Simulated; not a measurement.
# λ, α²F and ρ(T) of AlPd in the L11 ordering

How good a conductor is AlPd in the L11 ordering when only phonons scatter, and how much computing does the answer need?

Calculated with an electronic-structure code; DFT PBE, scalar-relativistic, plane waves, PAW.

The structure was built from a prototype and need not be the compound's stable phase.

## 1. The starting structure

Symmetry: R-3m, No. 166, trigonal system. Conventional cell: a = 2.808 Å, b = 2.808 Å, c = 13.758 Å, α = 90.00°, β = 90.00°, γ = 120.00°. Nearest to Al lie 6 Al at 2.81 Å and 6 Pd at 2.81 Å. Nearest to Pd lie 6 Pd at 2.81 Å and 6 Al at 2.81 Å. Farther neighbours are not listed.

## 2. Relaxation

The structure is brought to rest under this functional.

The input, input.yaml:

```yaml
crystal:
  lattice:
    - [3.97161, 1.98581, 1.98581]
    - [1.98581, 3.97161, 1.98581]
    - [1.98581, 1.98581, 3.97161]
  atoms:
    - { symbol: Al, position: [0.0, 0.0, 0.0] }
    - { symbol: Pd, position: [0.5, 0.5, 0.5] }
kpoints:
  mp_grid: { grid: [12, 12, 12] }
hamiltonian:
  xc: pbe
scf:
  occupations: { method: gaussian, width: 0.1 }
output:
  forces: true
  stress: true
  eigenvalues: true
  write_density: true
  write_potential: true
  elf: true
  volumetric_format: npy
relax:
  adjacent_minimum: "off"
  f_tol: 0.005
  max_steps: 80
  cell: { stress_tol: 0.05 }
```

Run with:

```
$ dft run input.yaml --threads 4 --pin off --max-ram 8192MiB --backend cpu --events-out ev --progress --plain --runs-dir out
```

Numbers of over 12 decimals in the logs are rounded to 6 here.

The program printed:

```text
basis.fft_grid_basis auto: the FFT boxes are laid along the combinations [[1, -1, 0], [0, 1, 0], [0, -1, 1]] of the cell's own vectors, 2.808, 4.864 and 2.808 Å long. The dense box has 20×36×20 points. Along the cell's own vectors, as sized, it would have 36×36×36, 3.24 times as many. Of the 12 symmetry operations that the crystal satisfies within crystal.symmetry.tolerance (time reversal apart; of a slab, those that [...]
Engine: dft, aarch64-unknown-linux-gnu
Pseudopotentials: kind: paw
Pseudopotential: Al, paw, valence charge 3, recommended cutoff 420 eV (normal), Al.paw
Pseudopotential: Pd, paw, valence charge 18, recommended cutoff 420 eV (normal), Pd.paw
Functional definition: PBE
  parameter kappa = 0.804
  parameter beta = 0.066725
  exchange = pbe_x(kappa = kappa, mu = beta*pi^2/3)
  correlation = pbe_c(beta = beta)
Crystal: 2 atoms, lattice volume = 31.323 Å³
Basis set: ecut = 420 eV, 633 PW (Γ), FFT grids on a1−a2, a2, −a2+a3, exchange–correlation on 40×72×40 points (8 copies of the dense FFT grid, shifted against one another)
Bands: 15, of which v1, the nominal top of the filled ones, is band 11 counted from 1 (10 counted from 0)
Symmetry: 12 space group operations
Space group: R-3m (ITA 166), of the structure as read, at distance tolerance 3.2e-5 Å
k-points: 189 of 1728
Non-local potential: Al, projectors of the file, l = 0: 2, l = 1: 2, l = 2: 1
Non-local potential: Pd, projectors of the file, l = 0: 2, l = 1: 2, l = 2: 2, l = 3: 1
PAW form: soft (Blöchl's): semilocal exchange-correlation on the pseudo side does not see the compensation charge
PAW one-centre angular grid: Al, 110 points (default); XC on 64 Gauss nodes
PAW one-centre angular grid: Pd, 590 points (default); XC on 64 Gauss nodes
Initial density: superposition of atomic densities (neutral atoms: chi_scale 0, normalization atom), corrected by the library's trained network
Initial wavefunctions: pseudopotential atomic-orbital guess
Functional: x = pbe(κ = 0.804, μ = 0.219515), c = pbe(β = 0.066725)
SCF iter   1: F=—  HF=-7511.460527 eV  |F-HF|=—  |Δ(HF+E_count)|=         —  Δρ=3.17e-3  dr2=2.97e-3  ethr=1.77e-3  ⟨swp⟩=5.1  Hψ=14976  notcnv=0
preconditioner: auto → none  [metal: Δε(μ)=0.039 eV  Ē_g=9.288 eV  σ=0.100 eV  W_gap=0.22  n_scr=2 (ndim 8)  ℏωp=23.9 eV  f_vac=0.000  D(μ)=0.61/eV (n_scr^D=2)  sad-step TF]
SCF iter   2: F=—  HF=-7511.460762 eV  |F-HF|=—  |Δ(HF+E_count)|=   2.36e-4  Δρ=1.79e-3  dr2=1.50e-3  ethr=1.41e-5  ⟨swp⟩=1.5  Hψ=4641  notcnv=0
SCF iter   3: F=—  HF=-7511.460580 eV  |F-HF|=—  |Δ(HF+E_count)|=   1.82e-4  Δρ=2.65e-4  dr2=2.19e-5  ethr=7.13e-6  ⟨swp⟩=1.1  Hψ=2831  notcnv=0
SCF iter   4: F=—  HF=-7511.460577 eV  |F-HF|=—  |Δ(HF+E_count)|=   2.89e-6  Δρ=9.82e-5  dr2=2.21e-6  ethr=1.04e-7  ⟨swp⟩=2.0  Hψ=3901  notcnv=0
SCF iter   5: F=—  HF=-7511.460577 eV  |F-HF|=—  |Δ(HF+E_count)|=   6.95e-7  Δρ=2.20e-5  dr2=1.36e-7  ethr=1.05e-8  ⟨swp⟩=2.2  Hψ=4458  notcnv=0
SCF iter   6: F=-7511.460577 eV  HF=-7511.460577 eV  |F-HF|=5.66e-10  |Δ(HF+E_count)|=   2.00e-9  Δρ=2.83e-6  dr2=1.27e-9  ethr=4.76e-10  ⟨swp⟩=8.0  Hψ=15080  notcnv=0
SCF 1 converged in 6 iterations: F = -7511.460577 eV  dr2 = 1.27e-9
  greatest PAW one-centre occupation: 0.999 electrons in one spin orbital (limit 2), on the Pd atom at site 1 (counted from 0), in its partial waves of l = 0
relax step   1: F+E_penalty+E_count = -7511.46057656 eV  Δ(F+E_penalty+E_count) = +0.000e0 eV  max|allowed force component| = 8.162e-28 eV/Å  Δτ_max = 0.0000 Å  P = -5.320 GPa  Ω = 31.323 Å³  (6 SCF iters, dr2 threshold 1.00e-7 eV, accepted)
Crystal: 2 atoms, lattice volume = 30.391 Å³
Basis set: ecut = 420 eV, 585 PW (Γ), FFT grids on a1−a2, a2, −a2+a3, exchange–correlation on 40×72×40 points (8 copies of the dense FFT grid, shifted against one another)
Initial density: handed on by an earlier stage of this run
Initial wavefunctions: those handed on with the density
iter 1 solved again at ethr=2.21e-4 eV; its pass at ethr=3.10e-3 eV (dr2=4.64e-2 eV) is discarded
SCF iter   1: F=—  HF=-7511.672763 eV  |F-HF|=—  |Δ(HF+E_count)|=         —  Δρ=9.65e-3  dr2=4.60e-2  ethr=2.21e-4  ⟨swp⟩=1.0  Hψ=18966  notcnv=0
preconditioner: auto → none  [metal: Δε(μ)=0.042 eV  Ē_g=9.531 eV  σ=0.100 eV  W_gap=0.23  n_scr=2 (ndim 8)  ℏωp=24.3 eV  f_vac=0.000  D(μ)=0.46/eV (n_scr^D=2)]
SCF iter   2: F=—  HF=-7511.665765 eV  |F-HF|=—  |Δ(HF+E_count)|=   7.00e-3  Δρ=3.26e-3  dr2=5.55e-3  ethr=2.19e-4  ⟨swp⟩=1.0  Hψ=2835  notcnv=0
SCF iter   3: F=—  HF=-7511.664722 eV  |F-HF|=—  |Δ(HF+E_count)|=   1.04e-3  Δρ=8.56e-4  dr2=2.62e-4  ethr=2.64e-5  ⟨swp⟩=1.1  Hψ=2890  notcnv=0
SCF iter   4: F=—  HF=-7511.664690 eV  |F-HF|=—  |Δ(HF+E_count)|=   3.18e-5  Δρ=1.67e-4  dr2=2.37e-6  ethr=1.25e-6  ⟨swp⟩=2.3  Hψ=3827  notcnv=0
SCF iter   5: F=—  HF=-7511.664703 eV  |F-HF|=—  |Δ(HF+E_count)|=   1.25e-5  Δρ=1.94e-5  dr2=3.95e-8  ethr=1.13e-8  ⟨swp⟩=2.5  Hψ=4707  notcnv=0
SCF iter   6: F=-7511.664703 eV  HF=-7511.664703 eV  |F-HF|=3.66e-10  |Δ(HF+E_count)|=   3.68e-8  Δρ=2.23e-6  dr2=6.50e-10  ethr=1.88e-10  ⟨swp⟩=5.2  Hψ=15123  notcnv=0
SCF 2 converged in 6 iterations: F = -7511.664703 eV  dr2 = 6.50e-10
relax step   2: F+E_penalty+E_count = -7511.66470257 eV  Δ(F+E_penalty+E_count) = -2.041e-1 eV  max|allowed force component| = 6.771e-29 eV/Å  Δτ_max = 0.0000 Å  P = -2.500 GPa  Ω = 30.391 Å³  energy of the carried Pulay correction = +4.252e-4 eV  (6 SCF iters, dr2 threshold 2.00e-7 eV, accepted)
Crystal: 2 atoms, lattice volume = 29.737 Å³
Basis set: ecut = 420 eV, 583 PW (Γ), FFT grids on a1−a2, a2, −a2+a3, exchange–correlation on 40×72×40 points (8 copies of the dense FFT grid, shifted against one another)
iter 1 solved again at ethr=1.35e-4 eV; its pass at ethr=3.10e-3 eV (dr2=2.84e-2 eV) is discarded
SCF iter   1: F=—  HF=-7511.779843 eV  |F-HF|=—  |Δ(HF+E_count)|=         —  Δρ=7.85e-3  dr2=2.80e-2  ethr=1.35e-4  ⟨swp⟩=1.0  Hψ=18550  notcnv=0
preconditioner: auto → none  [metal: Δε(μ)=0.057 eV  Ē_g=9.854 eV  σ=0.100 eV  W_gap=0.30  n_scr=8 (ndim 8)  ℏωp=24.6 eV  f_vac=0.000  D(μ)=0.43/eV (n_scr^D=2)]
SCF iter   2: F=—  HF=-7511.775149 eV  |F-HF|=—  |Δ(HF+E_count)|=   4.69e-3  Δρ=2.80e-3  dr2=3.26e-3  ethr=1.33e-4  ⟨swp⟩=1.0  Hψ=2835  notcnv=0
SCF iter   3: F=—  HF=-7511.774482 eV  |F-HF|=—  |Δ(HF+E_count)|=   6.67e-4  Δρ=6.77e-4  dr2=1.36e-4  ethr=1.55e-5  ⟨swp⟩=1.5  Hψ=3093  notcnv=0
SCF iter   4: F=—  HF=-7511.774484 eV  |F-HF|=—  |Δ(HF+E_count)|=   2.10e-6  Δρ=1.26e-4  dr2=1.16e-6  ethr=6.49e-7  ⟨swp⟩=2.2  Hψ=3821  notcnv=0
iter 5 did not close the SCF: its close was put off for the readings that it lacked (scf_convergence_deferred on its scf_iter line)
SCF iter   5: F=-7511.774485 eV  HF=-7511.774485 eV  |F-HF|=1.92e-8  |Δ(HF+E_count)|=   6.58e-7  Δρ=1.53e-5  dr2=2.46e-8  ethr=5.50e-9  ⟨swp⟩=2.4  Hψ=4652  notcnv=0
SCF iter   6: F=-7511.774485 eV  HF=-7511.774485 eV  |F-HF|=1.18e-10  |Δ(HF+E_count)|=   2.63e-8  Δρ=1.46e-6  dr2=2.31e-10  ethr=1.17e-10  ⟨swp⟩=4.8  Hψ=14364  notcnv=0
SCF 3 converged in 6 iterations: F = -7511.774485 eV  dr2 = 2.31e-10
relax step   3: F+E_penalty+E_count = -7511.77448465 eV  Δ(F+E_penalty+E_count) = -1.098e-1 eV  max|allowed force component| = 1.525e-28 eV/Å  Δτ_max = 0.0000 Å  P = +0.835 GPa  Ω = 29.737 Å³  energy of the carried Pulay correction = +7.418e-4 eV  (6 SCF iters, dr2 threshold 2.00e-7 eV, accepted)
[...]
relax step   4: F+E_penalty+E_count = -7511.78466284 eV  Δ(F+E_penalty+E_count) = -1.018e-2 eV  max|allowed force component| = 1.210e-29 eV/Å  Δτ_max = 0.0000 Å  P = -0.791 GPa  Ω = 30.198 Å³  energy of the carried Pulay correction = +5.566e-4 eV  (6 SCF iters, dr2 threshold 2.00e-7 eV, accepted)
[...]
relax step   5: F+E_penalty+E_count = -7511.78519426 eV  Δ(F+E_penalty+E_count) = -5.314e-4 eV  max|allowed force component| = 2.051e-28 eV/Å  Δτ_max = 0.0000 Å  P = +0.268 GPa  Ω = 29.967 Å³  energy of the carried Pulay correction = +6.557e-4 eV  (6 SCF iters, dr2 threshold 2.00e-7 eV, accepted)
[...]
relax step   6: F+E_penalty+E_count = -7511.78523254 eV  Δ(F+E_penalty+E_count) = -3.829e-5 eV  max|allowed force component| = 2.014e-28 eV/Å  Δτ_max = 0.0000 Å  P = +0.000 GPa  Ω = 30.018 Å³  energy of the carried Pulay correction = +6.331e-4 eV  (6 SCF iters, dr2 threshold 2.00e-7 eV, accepted)
Basis set: ecut = 420 eV, 565 PW (Γ), FFT grids on a1−a2, a2, −a2+a3, exchange–correlation on 40×60×40 points (8 copies of the dense FFT grid, shifted against one another)
Initial wavefunctions: pseudopotential atomic-orbital guess (no wavefunctions were taken with the density)
iter 1 solved again at ethr=1.79e-8 eV; its pass at ethr=3.10e-3 eV (dr2=3.77e-6 eV) is discarded
SCF iter   1: F=—  HF=-7511.784963 eV  |F-HF|=—  |Δ(HF+E_count)|=         —  Δρ=3.50e-4  dr2=3.68e-6  ethr=1.79e-8  ⟨swp⟩=3.0  Hψ=21947  notcnv=0
preconditioner: auto → none  [metal: Δε(μ)=0.064 eV  Ē_g=9.891 eV  σ=0.100 eV  W_gap=0.35  n_scr=8 (ndim 8)  ℏωp=24.4 eV  f_vac=0.000  D(μ)=0.42/eV (n_scr^D=2)]
SCF iter   2: F=—  HF=-7511.785018 eV  |F-HF|=—  |Δ(HF+E_count)|=   5.58e-5  Δρ=1.63e-4  dr2=6.79e-7  ethr=1.75e-8  ⟨swp⟩=2.4  Hψ=4900  notcnv=0
SCF iter   3: F=—  HF=-7511.785027 eV  |F-HF|=—  |Δ(HF+E_count)|=   8.72e-6  Δρ=2.53e-5  dr2=3.85e-8  ethr=3.23e-9  ⟨swp⟩=2.5  Hψ=4471  notcnv=0
SCF iter   4: F=—  HF=-7511.785027 eV  |F-HF|=—  |Δ(HF+E_count)|=   2.19e-7  Δρ=6.36e-6  dr2=1.57e-9  ethr=1.83e-10  ⟨swp⟩=2.3  Hψ=4655  notcnv=0
SCF iter   5: F=—  HF=-7511.785027 eV  |F-HF|=—  |Δ(HF+E_count)|=   1.58e-8  Δρ=6.28e-7  dr2=6.43e-11  ethr=7.46e-12  ⟨swp⟩=2.2  Hψ=4286  notcnv=0
SCF iter   6: F=-7511.785027 eV  HF=-7511.785027 eV  |F-HF|=1.82e-12  |Δ(HF+E_count)|=  5.55e-11  Δρ=5.87e-8  dr2=5.71e-13  ethr=1.00e-12  ⟨swp⟩=5.0  Hψ=10816  notcnv=0
SCF 7 converged in 6 iterations: F = -7511.785027 eV  dr2 = 5.71e-13
relax step   7: F+E_penalty+E_count = -7511.78502729 eV  Δ(F+E_penalty+E_count) = +2.053e-4 eV  max|allowed force component| = 1.686e-28 eV/Å  Δτ_max = 0.0000 Å  P = +0.016 GPa  Ω = 30.018 Å³  stress off target by 3.95e-2 GPa  SCF on the basis re-selected at this cell (its energy is not comparable with the rows above)  (6 SCF iters)
basis re-selected at this cell: Δ(F+E_penalty+E_count) = +2.053e-4 eV, ΔP = +0.015 GPa vs the last step (what re-selecting the basis moved, of the pressure what is left beyond the Pulay correction that the steps carried, after the strain that the cell walked since its last selection, with what the two solves' SCF thresholds leave and, on support functions, any second-order correction that the steps lacked; it is no measure of the basis error at this ecutwfc). The dense FFT grid was sized anew with the basis: this SCF ran on 20×30×20 points, the steps before it on 20×36×20, so part of this shift can come from that change (see relax.cell in the input reference). [rest of the remark cut]
SCF converged after 6 iterations
Free energy (F): -7511.785027 eV
Harris-Foulkes:  -7511.785027 eV  (|F-HF|=1.82e-12)
Internal energy: -7511.782942 eV  (E = F + TS)
E sigma→0 (E₀):  -7511.783984 eV
Entropy (-TS):   -0.002086 eV (-1.043 meV/atom)
Fermi energy:    14.520442 eV
--- Per-component energies (eV) ---
  E_band       = -218.746375
  E_kinetic    = 538.101709
  E_local      = -2667.606948  (includes V_loc(G=0)·N_el)
  E_nonlocal   = 226.294246
  E_hartree    = 1129.859155
  E_xc         = -209.564977
  E_vxc        = -242.150414  (∫ρ·V_xc dr)
  E_paw        = -4217.499479  (= ΣΔE_a)
  E_vpaw       = -333.103443  (= ΣTr[D̂ρ^β])
  E_aug_tail   = 0.000199  (compensation charges beyond the density's cutoff)
  E_ewald      = -2311.366847
  E_smearing   = -0.002086  (= −TS)
  E_closure    = -0.000000  (closes the sum)
  Σ components = -7511.785027   (vs F -7511.785027, Δ=0.00e0)
--- Forces (eV/Å), atoms counted from 1 ---
  atom   1  Al     0.00000000     0.00000000    -0.00000000
  atom   2  Pd     0.00000000    -0.00000000     0.00000000
  max |Σ_I F_I| component: 3.36e-28 eV/Å
--- Stress (GPa, compression-positive) ---
        0.015685      -0.023812      -0.023812
       -0.023812       0.015685      -0.023812
       -0.023812      -0.023812       0.015685
  P = ⅓ Tr σ = 0.0157 GPa (0.157 kbar)
--- Band table (eV; the first three rows and the last of 189) ---
  k-point 0: bands = [... 7 lower, 11.1958, 11.9840, 11.9840, 13.2770, 18.0931, 25.8953, 25.8953, 27.6437]
  k-point 1: bands = [... 7 lower, 11.3083, 11.5570, 11.9472, 13.8039, 18.2044, 24.3010, 25.2978, 26.7173]
  k-point 2: bands = [... 7 lower, 11.0442, 11.6146, 11.8624, 14.6646, 18.5573, 21.7538, 24.4993, 25.6107]
  k-point 188: bands = [... 7 lower, 11.1818, 11.1818, 12.0743, 12.0743, 23.2585, 25.9875, 25.9875, 27.1905]
--- Relaxed structure (6 steps of the walk, 6 accepted, 1 SCFs on fresh bases) ---
  F+E_penalty+E_count = -7511.78502729 eV   max|allowed force component| = 1.686e-28 eV/Å   (the final SCF, on the basis selected at the relaxed cell)
  cell:  # Å, volume = 30.0181 Å³
    - [3.724210, 1.659853, 1.659853]
    - [1.659853, 3.724210, 1.659853]
    - [1.659853, 1.659853, 3.724210]
  atoms:
    - { symbol: Al, position: [0, 0, 0] }
    - { symbol: Pd, position: [0.500000, 0.5, 0.5] }
```

It took 9.6 s on 4 threads of Arm Neoverse V2, shared host; peak memory 0.39 GiB.

Step by step:

```
step  energy less that of the first step (eV)  largest force component (eV/Å)  pressure (GPa)  volume (Å³)
   1                                   0.0000                          0.0000           -5.32        31.32
   2                                  -0.2041                          0.0000           -2.50        30.39
   3                                  -0.3139                          0.0000            0.84        29.74
   4                                  -0.3241                          0.0000           -0.79        30.20
   5                                  -0.3246                          0.0000            0.27        29.97
   6                                  -0.3247                          0.0000            0.00        30.02
  7*                                  -0.3245                          0.0000            0.02        30.02
```

Relaxation steps marked * repeat the geometry before them on a plane-wave basis chosen anew for their cell, so energy and pressure can jump there.

Forces are held to the 12 operations that the run works with; a distortion that breaks them can't arise in this run.

```
conventional cell, symmetrised  before   after   change
                         a (Å)   2.808   2.919   +4.0 %
                         b (Å)   2.808   2.919   +4.0 %
                         c (Å)  13.758  12.200  -11.3 %
              volume (Å³/atom)   15.66   15.01   -4.2 %
```

Final coordinates:

```cif
data_structure
_symmetry_space_group_name_H-M 'P 1'
_symmetry_Int_Tables_number 1
_cell_length_a 4.4023
_cell_length_b 4.4023
_cell_length_c 4.4023
_cell_angle_alpha 38.730
_cell_angle_beta 38.730
_cell_angle_gamma 38.730
_cell_volume 30.02
loop_
_atom_site_label
_atom_site_type_symbol
_atom_site_fract_x
_atom_site_fract_y
_atom_site_fract_z
_atom_site_occupancy
Al1 Al 0.00000 0.00000 0.00000 1
Pd2 Pd 0.50000 0.50000 0.50000 1
```

Numbers from this step:

```
pressure          : 0.01569 GPa
volume per atom   : 15.01 Å³
metallic on mesh  : yes
gap on the k-mesh : 0 eV
```

Valence density in the ac plane of the conventional cell at fractional y = 0.000, with atoms of Al and Pd within 0.2 Å of it. It is the smooth field of the valence electrons, not physical close to the nuclei.

Ten steps, logarithmic in the rise over the least value, from '0' (0 e/Å³) to '9' (13 e/Å³), each cell a mean:
```
00011111111100
11111111111111
11122233322111
11123445443211
11123344432211
00112222221110
00111111111110
11111111111111
11111111111111
22221111111222
77643211123567
99975321235899
99864221235789
55432211122345
22211111111122
11111111111111
11111111111111
00111122211110
01112233322111
11123445443211
11123344432211
11112222222111
11111111111111
00011111111000
```
Columns run along a (2.9 Å), rows up along c (12.2 Å), edges of the conventional cell, whose origin can differ from the input's. Atoms in or near the plane, at fractional coordinates: Al at (0.00, 0.00), Pd at (0.00, 0.50).

Electrostatic potential energy in the ac plane of the conventional cell at fractional y = 0.000, with atoms of Al and Pd within 0.2 Å of it. With pseudopotentials it is smooth inside the atoms' cores, unlike the true potential.

Values in eV, 24 rows by 14 columns, each cell a mean:
```
  5   3  -2  -3   4  10  13  14  13   9   2  -3  -1   3
  1   2   4   8  12  13  14  15  14  13  11   7   4   2
 14  14  14  14  13  11  10   9  10  12  13  14  14  14
 17  16  15  13   9   3  -3  -4  -2   4  10  13  15  16
 17  17  16  13  10   5   1  -1   2   6  11  14  16  17
 17  17  17  15  14  12  11  11  12  13  14  16  17  17
 17  16  16  14  12  11   9   9  10  11  13  15  16  16
 15  15  14  12   8   4   2   1   2   5   9  12  14  15
 15  15  14  12   9   6   4   3   4   7  10  13  14  15
 11  12  12  13  13  13  12  12  12  13  13  13  12  11
-20 -18 -11   0   9  13  15  15  15  13   7  -3 -13 -19
-30 -30 -30 -22  -3   9  14  15  13   8  -8 -25 -30 -30
-30 -30 -28 -17   0  11  14  15  14   9  -4 -20 -29 -30
 -8  -5   0   7  12  14  15  15  15  14  11   5  -1  -6
 14  14  14  13  12  11  10   9  10  11  12  13  14  14
 15  15  14  12   8   5   2   1   2   5   9  12  14  15
 16  15  14  12   9   6   4   3   4   7  10  13  14  15
 17  17  16  15  14  12  11  11  11  12  14  15  16  17
 17  17  16  15  13  11   9   8   9  11  14  15  16  17
 17  16  15  13   9   3  -3  -5  -2   4  10  14  15  17
 16  16  15  13  10   5   1   0   2   6  11  14  15  16
 12  12  13  13  13  13  13  12  13  13  13  13  12  12
 -2  -2   0   4   9  13  14  15  14  12   8   3  -1  -2
  9   6   0  -4   2   9  13  14  12   8   0  -3   2   7
```
Columns run along a (2.9 Å; values clipped at the 3rd and 97th percentile), rows up along c (12.2 Å), edges of the conventional cell, whose origin can differ from the input's. Atoms in or near the plane, at fractional coordinates: Al at (0.00, 0.00), Pd at (0.00, 0.50).

ELF in the ac plane of the conventional cell at fractional y = 0.000, with atoms of Al and Pd within 0.2 Å of it. It is the smooth field of the valence electrons, not physical close to the nuclei.

Ten even steps from '0' (0.08) to '9' (0.51), each cell a mean:
```
00158998998410
78898765678988
87654444444567
33323566643333
22223455543222
23344555544332
44578999997654
77899988899987
88999987899988
55567788877655
88764444444688
67996322247997
78985333336998
66654555554566
66678888888766
88999977799998
66789999999876
34457788876543
22233444443322
22223566543222
54333456543344
99865444445789
45799876789864
10037999996200
```
Columns run along a (2.9 Å), rows up along c (12.2 Å), edges of the conventional cell, whose origin can differ from the input's. Atoms in or near the plane, at fractional coordinates: Al at (0.00, 0.00), Pd at (0.00, 0.50).

The largest force is now zero by symmetry and the largest stress component 0.024 GPa.

[end of part 1 of 5]

[Logs are printed without paths, hosts, clocks, repeated set-up lines and the standing remarks that a program may print on its own settings, such as how far it seeks lower states.]

[Hosts, paths, dates, database ids (printed as entryN), source tags and the programs' standing remarks are cut or masked in the printed files.]
